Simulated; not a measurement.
# Glassy ZnIn2Ga2O7 (180 atoms): cost and accuracy of settings, part 2 of 3

Aim: see how far forces, energy, pressure and gap of glassy ZnIn2Ga2O7 (180 atoms) move when the settings change, and what each change costs. A setting counts as converged where the r.m.s. difference of forces stays under 1 % of the r.m.s. force.

Kohn-Sham DFT, PBE, PAW (set soft_2), plane waves.

The cell: 30 Ga, 30 In, 105 O and 15 Zn. The quench rate of 20 K/ps is many orders above laboratory rates. The starting topology of bonds comes from the classical model. Only the Γ point is sampled, in a cell whose shortest periodic width is 13 Å.

So far. Step 3 (Support functions low): Forces differ from the reference by 1.3 meV/Å r.m.s., 0.18 % of their size, well within a tolerance of 1 %; the energy by -5.9 meV/atom. It took 2.8 min and 14 cycles; the reference's time can't be set against it, since the two runs asked for unlike analyses. Step 4 (Cutoff 500 eV): Forces differ from the reference by 1.1 meV/Å r.m.s., 0.15 % of their size, well within a tolerance of 1 %; the energy by -4.4 meV/atom.

### 5. Dispersion D3(BJ)+ATM

Semilocal functionals miss long-range dispersion, so a term for it is added. Such a term doesn't depend on the density, so the levels stay.

This step: Kohn-Sham DFT, PBE+D3(BJ) with three-body term, PAW (set soft_2), plane waves.

input.yaml

```yaml
crystal:
  lattice:
    - [13.2759, 0.0, 0.0]
    - [0.0, 13.2759, 0.0]
    - [0.0, 0.0, 13.2759]
  atoms:
    [... the 180 atom lines of step 2 ...]
kpoints:
  mp_grid: { grid: [1, 1, 1] }
hamiltonian:
  xc: pbe
  dispersion: d3bjatm
scf:
  occupations: { method: fermi_dirac, width: 0.05 }
output:
  forces: true
  stress: true
  populations: true
  dos:
    method: { smearing: { sigma: 0.15 } }
    de: 0.1
    projected: { site_lists: { Ga: [Ga], In: [In], O: [O], Zn: [Zn] } }
  eigenvalues: true
```

Launch:

```bash
dft run input.yaml --threads 8 --pin off --max-ram 15872MiB --backend cpu --events-out ev --progress --plain --runs-dir out
```

Numbers of over 12 decimals in the logs are rounded to 6 here.

The program printed:

```text
[...]
Crystal: 180 atoms, lattice volume = 2339.871 Å³
Basis set: ecut = 420 eV, 45817 PW (Γ), exchange–correlation on 180×180×180 points (8 copies of the dense FFT grid, shifted against one another)
Bands: 975, of which v1, the nominal top of the filled ones, is band 795 counted from 1 (794 counted from 0)
Symmetry: 1 space group operations
[...]
k-points: 1
[...]
SCF iter   1: F=—  HF=-390823.957231 eV  |F-HF|=—  |Δ(HF+E_count)|=         —  Δρ=2.24e-3  dr2=1.40e-1  ethr=1.77e-3  ⟨swp⟩=5.0  Hψ=3257  notcnv=0  defer=162
[...]
SCF iter  10: F=—  HF=-390823.951200 eV  |F-HF|=—  |Δ(HF+E_count)|=   1.72e-7  Δρ=1.94e-6  dr2=1.11e-7  ethr=5.06e-11  ⟨swp⟩=2.0  Hψ=1506  notcnv=0  defer=173
SCF iter  11: F=-390823.951200 eV  HF=-390823.951200 eV  |F-HF|=8.85e-9  |Δ(HF+E_count)|=   9.36e-8  Δρ=1.29e-6  dr2=4.40e-8  ethr=6.29e-12  ⟨swp⟩=12.0  Hψ=4407  notcnv=0
SCF 1 converged in 11 iterations: F = -390823.951200 eV  dr2 = 4.40e-8
[...]
SCF converged after 11 iterations
Free energy (F): -390823.951200 eV
[...]
Internal energy: -390823.944839 eV  (E = F + TS)
E sigma→0 (E₀):  -390823.948019 eV
Entropy (-TS):   -0.006361 eV (-0.035 meV/atom)
Fermi energy:    7.627355 eV
[...]
Σ components = -390823.951200   (vs F -390823.951200, Δ=0.00e0)
--- Forces (eV/Å), atoms counted from 1 ---
  atom   1  Ga    -0.14406572    -0.65453492     0.06954177
  atom   2  Ga    -1.12659985    -0.29235580    -0.63638753
  atom   3  Ga     0.15479393    -0.45760658    -0.36724884
  atom   4  Ga     0.65200670     0.75114720     0.65937337
[...]
atom 180  Zn     0.10880412     0.63528182    -0.66303327
  max |Σ_I F_I| component: 3.48e-5 eV/Å
--- Stress (GPa, compression-positive) ---
       -3.316732       0.519479       0.418588
        0.519479      -2.112239       0.300144
        0.418588       0.300144      -2.303743
  P = ⅓ Tr σ = -2.5776 GPa (-25.776 kbar)
--- Band table (eV) ---
[...]
--- Löwdin populations: 180 sites ---
  site symbol       q [e]
     0     Ga     12.0651
     1     Ga     12.0151
     2     Ga     11.9950
[...]
179     Zn     10.4969
  spilling = 0.004014 (of n_electrons = 1590.000000)
```

The job ended after 51 s (8 threads of Intel Xeon Platinum 8488C (Sapphire Rapids), shared host; peak memory 5.4 GiB; 6.2 min of CPU time).

Forces differ from the reference by 6.6 meV/Å r.m.s., 0.90 % of their size; the pressure by -2.1 GPa.

### 6. Functional BLYP

BLYP pairs Becke exchange with LYP correlation, a common choice for molecules and liquids; it tends to underbind solids.

This step: Kohn-Sham DFT, BLYP, PAW (set soft_2), plane waves.

Changes to input.yaml since step 5:

```diff
@@ -10,4 +10,3 @@
 hamiltonian:
-  xc: pbe
-  dispersion: d3bjatm
+  xc: blyp
 scf:
@@ -19,3 +18,3 @@
   dos:
-    method: { smearing: { sigma: 0.15 } }
+    method: { smearing: { sigma: 0.1 } }
     de: 0.1
```

The program printed:

```text
[...]
Crystal: 180 atoms, lattice volume = 2339.871 Å³
Basis set: ecut = 420 eV, 45817 PW (Γ), exchange–correlation on 180×180×180 points (8 copies of the dense FFT grid, shifted against one another)
Bands: 975, of which v1, the nominal top of the filled ones, is band 795 counted from 1 (794 counted from 0)
Symmetry: 1 space group operations
[...]
k-points: 1
[...]
SCF iter   1: F=—  HF=-391912.226218 eV  |F-HF|=—  |Δ(HF+E_count)|=         —  Δρ=1.71e-2  dr2=4.86e0  ethr=1.77e-3  ⟨swp⟩=5.0  Hψ=3377  notcnv=0  defer=156
[...]
SCF iter  11: F=—  HF=-391910.912552 eV  |F-HF|=—  |Δ(HF+E_count)|=   1.56e-7  Δρ=2.10e-6  dr2=1.59e-7  ethr=1.10e-10  ⟨swp⟩=2.0  Hψ=1496  notcnv=0  defer=173
SCF iter  12: F=-391910.912552 eV  HF=-391910.912552 eV  |F-HF|=6.61e-8  |Δ(HF+E_count)|=   5.01e-8  Δρ=2.01e-6  dr2=9.06e-8  ethr=6.29e-12  ⟨swp⟩=12.0  Hψ=4603  notcnv=0
SCF 1 converged in 12 iterations: F = -391910.912552 eV  dr2 = 9.06e-8
[...]
SCF converged after 12 iterations
Free energy (F): -391910.912552 eV
[...]
Internal energy: -391910.907844 eV  (E = F + TS)
E sigma→0 (E₀):  -391910.910198 eV
Entropy (-TS):   -0.004708 eV (-0.026 meV/atom)
Fermi energy:    7.942774 eV
[...]
Σ components = -391910.912552   (vs F -391910.912552, Δ=0.00e0)
--- Forces (eV/Å), atoms counted from 1 ---
  atom   1  Ga    -0.20155380    -0.73125703     0.08094708
  atom   2  Ga    -1.13844336    -0.20521337    -0.66823885
  atom   3  Ga     0.15964002    -0.42999856    -0.37357305
  atom   4  Ga     0.61267416     0.79821057     0.66954655
[...]
atom 180  Zn     0.20216184     0.71700299    -0.77857422
  max |Σ_I F_I| component: 1.03e-4 eV/Å
--- Stress (GPa, compression-positive) ---
        3.192340       0.560287       0.396068
        0.560287       4.312418       0.254988
        0.396068       0.254988       4.237328
  P = ⅓ Tr σ = 3.9140 GPa (39.140 kbar)
--- Band table (eV) ---
[...]
--- Löwdin populations: 180 sites ---
  site symbol       q [e]
     0     Ga     12.0488
     1     Ga     12.0033
     2     Ga     11.9798
[...]
179     Zn     10.4992
  spilling = 0.003847 (of n_electrons = 1590.000000)
```

Wall time 46 s (8 threads); peak memory 5.4 GiB.

Forces differ from the reference by 52 meV/Å r.m.s., 7.1 % of their size; the pressure by +4.4 GPa and the gap by +0.036 eV.

### 7. Cutoff 350 eV

The basis is cut, and this run measures the price in accuracy. It goes from 420 to 350 eV.

This step: Kohn-Sham DFT, PBE, PAW (set soft_2), plane waves.

Changes to input.yaml since step 6:

```diff
@@ -10,3 +10,3 @@
 hamiltonian:
-  xc: blyp
+  xc: pbe
 scf:
@@ -22 +22,3 @@
   eigenvalues: true
+basis:
+  ecutwfc: "350 eV"
```

The program printed:

```text
Warning: basis.ecutwfc = 350 eV is below the records' recommended 420 eV, and the density's cutoff is lower with it unless basis.ecutrho_ratio is high enough to keep the records' density cutoff: compare with a run at a higher cutoff
[...]
Crystal: 180 atoms, lattice volume = 2339.871 Å³
Basis set: ecut = 350 eV, 34889 PW (Γ), exchange–correlation on 180×180×180 points (8 copies of the dense FFT grid, shifted against one another)
Bands: 975, of which v1, the nominal top of the filled ones, is band 795 counted from 1 (794 counted from 0)
Symmetry: 1 space group operations
[...]
k-points: 1
[...]
SCF iter   1: F=—  HF=-390781.989574 eV  |F-HF|=—  |Δ(HF+E_count)|=         —  Δρ=5.64e-3  dr2=2.67e-1  ethr=1.77e-3  ⟨swp⟩=5.0  Hψ=3245  notcnv=0  defer=157
[...]
SCF iter  10: F=—  HF=-390782.066211 eV  |F-HF|=—  |Δ(HF+E_count)|=   2.96e-7  Δρ=2.37e-6  dr2=1.61e-7  ethr=5.08e-11  ⟨swp⟩=3.0  Hψ=1573  notcnv=0  defer=173
SCF iter  11: F=-390782.066211 eV  HF=-390782.066211 eV  |F-HF|=1.07e-8  |Δ(HF+E_count)|=   6.32e-8  Δρ=1.57e-6  dr2=6.04e-8  ethr=6.29e-12  ⟨swp⟩=11.0  Hψ=4342  notcnv=0
SCF 1 converged in 11 iterations: F = -390782.066211 eV  dr2 = 6.04e-8
[...]
SCF converged after 11 iterations
Free energy (F): -390782.066211 eV
[...]
Internal energy: -390782.059389 eV  (E = F + TS)
E sigma→0 (E₀):  -390782.062800 eV
Entropy (-TS):   -0.006822 eV (-0.038 meV/atom)
Fermi energy:    7.622209 eV
[...]
Σ components = -390782.066211   (vs F -390782.066211, Δ=0.00e0)
--- Forces (eV/Å), atoms counted from 1 ---
  atom   1  Ga    -0.14251386    -0.65247307     0.05403055
  atom   2  Ga    -1.09731639    -0.29493922    -0.64041475
  atom   3  Ga     0.14207529    -0.46215783    -0.37086760
  atom   4  Ga     0.65161394     0.75322406     0.65052419
[...]
atom 180  Zn     0.09745918     0.61073011    -0.64910882
  max |Σ_I F_I| component: 6.87e-5 eV/Å
--- Stress (GPa, compression-positive) ---
       -1.257574       0.517875       0.429096
        0.517875      -0.065995       0.325729
        0.429096       0.325729      -0.267792
  P = ⅓ Tr σ = -0.5305 GPa (-5.305 kbar)
--- Band table (eV) ---
[...]
--- Löwdin populations: 180 sites ---
  site symbol       q [e]
     0     Ga     12.0608
     1     Ga     12.0113
     2     Ga     11.9915
[...]
179     Zn     10.4959
  spilling = 0.003892 (of n_electrons = 1590.000000)
```

Run time: 35 s. Hardware: 8 threads; peak memory 4.5 GiB; 4.3 min of CPU time.

The program notes that the cutoff lies under the one recommended for these potentials.

Forces differ from the reference by 12 meV/Å r.m.s., 1.6 % of their size, over a tolerance of 1 %; the energy by +53 meV/atom, the pressure by -0.089 GPa and the gap by -0.0081 eV.

### 8. Accuracy high

The program's preset is set to high. The cutoff stays at 420 eV, so this doesn't test the plane-wave basis.

input.yaml, the sections that differ from step 7:

```yaml
output:
  forces: true
  stress: true
  populations: intrinsic
  dos:
    method: { smearing: { sigma: 0.08 } }
    de: 0.1
    projected: { site_lists: { Ga: [Ga], In: [In], O: [O], Zn: [Zn] } }
  eigenvalues: true
accuracy: high
# crystal, kpoints, hamiltonian, scf: as in step 7
# basis: removed
```

The program printed:

```text
[...]
Crystal: 180 atoms, lattice volume = 2339.871 Å³
Basis set: ecut = 420 eV, 45817 PW (Γ), exchange–correlation on 216×216×216 points (8 copies of the dense FFT grid, shifted against one another)
Bands: 975, of which v1, the nominal top of the filled ones, is band 795 counted from 1 (794 counted from 0)
Symmetry: 1 space group operations
[...]
k-points: 1
[...]
SCF iter   1: F=—  HF=-390791.641628 eV  |F-HF|=—  |Δ(HF+E_count)|=         —  Δρ=2.24e-3  dr2=1.40e-1  ethr=1.77e-3  ⟨swp⟩=5.0  Hψ=3257  notcnv=0  defer=162
[...]
SCF iter  12: F=—  HF=-390791.635634 eV  |F-HF|=—  |Δ(HF+E_count)|=   8.27e-9  Δρ=5.21e-7  dr2=7.37e-9  ethr=2.87e-12  ⟨swp⟩=2.0  Hψ=1573  notcnv=0
SCF iter  13: F=-390791.635634 eV  HF=-390791.635634 eV  |F-HF|=1.75e-10  |Δ(HF+E_count)|=   4.13e-9  Δρ=2.47e-7  dr2=1.72e-9  ethr=1.00e-12  ⟨swp⟩=4.0  Hψ=3261  notcnv=0
SCF 1 converged in 13 iterations: F = -390791.635634 eV  dr2 = 1.72e-9
[...]
SCF converged after 13 iterations
Free energy (F): -390791.635634 eV
[...]
Internal energy: -390791.629273 eV  (E = F + TS)
E sigma→0 (E₀):  -390791.632454 eV
Entropy (-TS):   -0.006360 eV (-0.035 meV/atom)
Fermi energy:    7.627350 eV
[...]
Σ components = -390791.635634   (vs F -390791.635634, Δ=0.00e0)
--- Forces (eV/Å), atoms counted from 1 ---
  atom   1  Ga    -0.14771711    -0.66044155     0.05538624
  atom   2  Ga    -1.12821981    -0.29795669    -0.63911296
  atom   3  Ga     0.14776687    -0.46317164    -0.36635108
  atom   4  Ga     0.65836752     0.74709919     0.65386945
[...]
atom 180  Zn     0.10264514     0.62906750    -0.65656570
  max |Σ_I F_I| component: 4.84e-6 eV/Å
--- Stress (GPa, compression-positive) ---
       -1.174938       0.522897       0.420727
        0.522897       0.019581       0.299634
        0.420727       0.299634      -0.168745
  P = ⅓ Tr σ = -0.4414 GPa (-4.414 kbar)
--- Band table (eV) ---
[...]
--- intrinsic populations: 180 sites ---
  site symbol       q [e]
     0     Ga     12.0762
     1     Ga     12.0240
     2     Ga     12.0086
[...]
179     Zn     10.5096
  spilling = 0.000000 (of n_electrons = 1590.000000)
```

The job ended after 48 s (8 threads; peak memory 5.7 GiB; 6 min of CPU time).

Forces differ from the reference by 0.005 meV/Å r.m.s., 7.0e-4 % of their size, well within a tolerance of 1 %.

### 9. What each setting buys

Differences are against the plane-wave reference (Kohn-Sham DFT, PBE, PAW (set soft_2), plane waves), whose r.m.s. force component is 0.739 eV/Å. Energies are set beside the reference only for runs with its functional, potentials and electron count. The program adds a Pulay correction for the finite basis to its stress, so pressure follows the cutoff otherwise than in a code without one. Times are for 8 threads of Intel Xeon Platinum 8488C (Sapphire Rapids), shared host. The reference's time includes grids, which some other runs skip.

| run | Δ force, r.m.s. (meV/Å) | share of r.m.s. force (%) | Δ energy (meV/atom) | Δ pressure (GPa) | Δ gap (eV) | cycles | time | host memory (GiB) |
| --- | --- | --- | --- | --- | --- | --- | --- | --- |
| reference | - | - | - | - | - | 11 | 58 s | 5.4 |
| support functions low | 1.33 | 0.180 | -5.89 | -0.0106 | 0.0016 | 14 | 2.8 min | 6.0 |
| cutoff 500 eV | 1.11 | 0.150 | -4.42 | -0.0127 | 0.0013 | 11 | 80 s | 6.8 |
| dispersion D3(BJ)+ATM | 6.63 | 0.897 | - | -2.14 | 0 | 11 | 51 s | 5.4 |
| functional BLYP | 52.5 | 7.10 | - | 4.36 | 0.0358 | 12 | 46 s | 5.4 |
| cutoff 350 eV | 12.1 | 1.64 | 53.2 | -0.0891 | -0.0081 | 11 | 35 s | 4.5 |
| accuracy high | 0.005 | 7.0e-4 | 0 | 0 | 0 | 13 | 48 s | 5.7 |

### 10. What the reference run shows

With the settings judged, the reference run is read for its physics.

Neighbours are counted within 2.50 Å (O-Ga), 2.68 Å (O-In), 2.48 Å (O-Zn), 2.90 Å (In-In).

Length of the force by element and coordination:

| element | coordination | atoms | mean length of the force (eV/Å) | spread | least | most |
| --- | --- | --- | --- | --- | --- | --- |
| Ga | all | 30 | 1.07 | 0.456 | 0.398 | 1.99 |
| Ga | 4 | 3 | 0.998 | 0.414 | 0.609 | 1.57 |
| Ga | 5 | 11 | 1.35 | 0.378 | 0.679 | 1.99 |
| Ga | 6 | 15 | 0.899 | 0.419 | 0.398 | 1.86 |
| Ga | 7 | 1 | 0.649 | 0 | 0.649 | 0.649 |
| In | all | 30 | 1.44 | 0.581 | 0.780 | 3.15 |
| In | 4 | 6 | 1.53 | 0.760 | 0.780 | 3.15 |
| In | 5 | 11 | 1.31 | 0.397 | 0.82 | 1.97 |
| In | 6 | 11 | 1.50 | 0.612 | 0.803 | 2.63 |
| In | 7 | 2 | 1.54 | 0.502 | 1.04 | 2.04 |
| O | all | 105 | 1.16 | 0.555 | 0.179 | 2.66 |
| O | 3 | 41 | 1.25 | 0.670 | 0.179 | 2.66 |
| O | 4 | 61 | 1.12 | 0.450 | 0.254 | 2.61 |
| O | 5 | 3 | 0.654 | 0.397 | 0.261 | 1.20 |
| Zn | all | 15 | 0.7 | 0.364 | 0.219 | 1.47 |
| Zn | 4 | 14 | 0.703 | 0.377 | 0.219 | 1.47 |
| Zn | 5 | 1 | 0.658 | 0 | 0.658 | 0.658 |

Löwdin charges by element and coordination (they lack the spilled electrons, 0.035 e an atom on average):

| element | coordination | atoms | mean charge (e) | spread | least | most |
| --- | --- | --- | --- | --- | --- | --- |
| Ga | all | 30 | 0.951 | 0.028 | 0.879 | 1.00 |
| Ga | 4 | 3 | 0.983 | 0.0264 | 0.946 | 1.00 |
| Ga | 5 | 11 | 0.955 | 0.0211 | 0.910 | 0.985 |
| Ga | 6 | 15 | 0.947 | 0.0228 | 0.904 | 0.988 |
| Ga | 7 | 1 | 0.879 | 0 | 0.879 | 0.879 |
| In | all | 30 | 1.17 | 0.0322 | 1.09 | 1.23 |
| In | 4 | 6 | 1.20 | 0.0263 | 1.15 | 1.23 |
| In | 5 | 11 | 1.17 | 0.0279 | 1.12 | 1.21 |
| In | 6 | 11 | 1.16 | 0.0311 | 1.09 | 1.20 |
| In | 7 | 2 | 1.15 | 0.012 | 1.14 | 1.16 |
| O | all | 105 | -0.757 | 0.085 | -1.05 | -0.609 |
| O | 3 | 41 | -0.758 | 0.0728 | -0.948 | -0.637 |
| O | 4 | 61 | -0.756 | 0.0911 | -1.05 | -0.609 |
| O | 5 | 3 | -0.780 | 0.106 | -0.894 | -0.638 |
| Zn | all | 15 | 1.48 | 0.0146 | 1.45 | 1.50 |
| Zn | 4 | 14 | 1.49 | 0.0125 | 1.46 | 1.50 |
| Zn | 5 | 1 | 1.45 | 0 | 1.45 | 1.45 |

States in the cell by windows of 1 eV, zero at the Fermi level; the larger projections on atomic orbitals stand beside the total:

| from (eV) | to (eV) | total | O p | Zn d | O s | In d | Ga d |
| --- | --- | --- | --- | --- | --- | --- | --- |
| -18 | -17 | 119.4 | 0.3 | 0.4 | 90.5 | 6.4 | 4.6 |
| -17 | -16 | 21.9 | 0.1 | 0.1 | 16.7 | 1.5 | 0.6 |
| -16 | -15 | 0.3 | 0.0 | 0.0 | 0.2 | 0.0 | 0.0 |
| -15 | -14 | 55.9 | 0.7 | 0.0 | 0.4 | 1.0 | 53.6 |
| -14 | -13 | 353.6 | 5.7 | 0.1 | 3.9 | 117.7 | 224.4 |
| -13 | -12 | 181.1 | 3.0 | 0.1 | 8.3 | 156.5 | 10.9 |
| -12 | -11 | 9.4 | 0.2 | 0.0 | 1.3 | 7.4 | 0.3 |
| -11 | -8 | 0.0 | 0.0 | 0.0 | 0.0 | 0.0 | 0.0 |
| -8 | -7 | 6.7 | 3.8 | 0.3 | 0.2 | 0.1 | 0.1 |
| -7 | -6 | 68.0 | 34.5 | 12.9 | 1.6 | 0.6 | 0.4 |
| -6 | -5 | 141.7 | 42.7 | 80.6 | 1.9 | 0.6 | 0.4 |
| -5 | -4 | 111.9 | 54.5 | 35.7 | 2.4 | 0.8 | 0.4 |
| -4 | -3 | 107.0 | 77.6 | 8.0 | 2.4 | 0.9 | 0.5 |
| -3 | -2 | 123.4 | 102.8 | 4.7 | 1.6 | 1.2 | 0.6 |
| -2 | -1 | 164.0 | 148.7 | 4.7 | 1.0 | 1.7 | 0.8 |
| -1 | 0 | 57.3 | 53.0 | 1.8 | 0.2 | 0.6 | 0.1 |
| 0 | 1 | 2.0 | 0.1 | 0.0 | 0.5 | 0.0 | 0.0 |
| 1 | 2 | 0.1 | 0.0 | 0.0 | 0.0 | 0.0 | 0.0 |
| 2 | 3 | 13.3 | 4.1 | 0.0 | 2.1 | 0.0 | 0.0 |
| 3 | 4 | 34.1 | 10.5 | 0.0 | 3.8 | 0.0 | 0.0 |
| 4 | 5 | 48.2 | 12.8 | 0.1 | 3.4 | 0.1 | 0.0 |

Between -20 and -18 eV lie 68 more states.

The levels nearest the highest filled one (over half full), pooled over k-points and spins:

| level less the highest filled one (eV) | occupation |
| --- | --- |
| -0.321 | 2 |
| -0.289 | 2 |
| -0.200 | 2 |
| -0.116 | 2.00 |
| -0.0645 | 2.00 |
| 0 | 1.99 |
| 0.553 | 0.009 |
| 2.42 | 0 |
| 2.46 | 0 |
| 2.59 | 0 |
| 2.62 | 0 |
| 2.66 | 0 |

Electrostatic potential energy in the ac plane at fractional y = 0.123, with atoms of Ga and In and O and Zn within 0.2 Å of it. With pseudopotentials it is smooth inside the atoms' cores, unlike the true potential.

Values in eV, 13 rows by 16 columns, each cell a mean:
```
 11  -9  -8   7   3   9  10   5   7  11  11   4  -6  -1   8   9
  9  10  13  12  -4 -19   6  -9  -3  10  11   8 -10  -9 -16 -19
 12 -12  -2  11   6   0  11   6   4  11  10  11   9   9  11  11
 12  -2   3   9   9  11  10   7 -13   4  -9  -5  10  12  12  13
  8  -4   3  -7 -14  12   7   4   9   6 -10  -6 -12   4  12  12
  8   2   6   4   0  11   3  -1  11  11  10  11  -6  -5 -10   4
  9  11  11   7 -11  -3 -10 -15  10  12  13  13  10 -16 -31  -8
  3  -8   0   7  -5   1  10  11  10  -6   4  13  12   6  -1   7
 -1 -13  -5  11  12  12   5 -11   2  -8   1  12  12  11   7   8
 10   7   7  13  13  12  -1 -24  -5  11  10  -2  -8   1  -7   6
 11  11  11  13  12  12  11   9   7   8   6  -3  -8   7  -4   6
  8   8  12  12  10  -7  12  12   9  -7 -22   2  12  11 -21  -6
 11  -1  -1   9   6   3  12  11  10   2  -7  -3   2  12  12  13
```
Columns run along a (13.3 Å; values clipped at the 3rd and 97th percentile), rows up along c (13.3 Å). Atoms in or near the plane, at fractional coordinates: Ga at (0.09, 0.36), In at (0.89, 0.50), O at (0.11, 0.77), O at (0.12, 0.98), O at (0.25, 0.62), O at (0.93, 0.88), O at (0.32, 0.86), O at (0.44, 0.51), O at (0.92, 0.12), O at (0.75, 0.22), Zn at (0.47, 0.29).

Valence density in the ac plane at fractional y = 0.123, with atoms of Ga and In and O and Zn within 0.2 Å of it. It is the smooth field of the valence electrons, not physical close to the nuclei.

Ten steps, logarithmic in the rise over the least value, from '0' (0 e/Å³) to '9' (21 e/Å³), each cell a mean:
```
0136764211110000011110000134432100110
1123432111222100122210000012355323442
2111100001356421233210000001477435774
1112210002467521122210000001233224653
0135642101234210012211000001110001211
0146753100110000024542111111000000000
0124431111100000124553236631000000000
0011211234310000112321258952222100000
0122322367631001111100124433565210000
1122221356531011211000000113665311000
2221110122211124542000000001233345421
2321000011222246763100000000012578642
1111100113443234542100000000002477631
1122211112332111111112331000000133211
1269831111111000000135664100000012321
1279841000000001232125653100000012332
1123321000000113797312221111110112221
0011232100000013686310000135532233210
0002343100000001222211001257753233210
0001121000000000012332111135531123321
1000000000123210001232233211110146652
1110000000245421000112455311000146652
0012221001244421000001344323210013321
0135653111122100000000111245431000000
```
Columns run along a (13.3 Å), rows up along c (13.3 Å). Atoms in or near the plane, at fractional coordinates: Ga at (0.09, 0.36), In at (0.89, 0.50), O at (0.11, 0.77), O at (0.12, 0.98), O at (0.25, 0.62), O at (0.93, 0.88), O at (0.32, 0.86), O at (0.44, 0.51), O at (0.92, 0.12), O at (0.75, 0.22), Zn at (0.47, 0.29).

Mean Löwdin charges: Ga +0.95, In +1.17, O -0.76, Zn +1.48 e (they miss 0.40 % of the electrons, so they add up to more than the cell's charge).

(Continued in part 3 of 3.)

[Logs are printed without paths, hosts, clocks, repeated set-up lines and the standing remarks that a program may print on its own settings, such as how far it seeks lower states.]

[Hosts, paths, dates, database ids (printed as entryN), source tags and the programs' standing remarks are cut or masked in the printed files.]
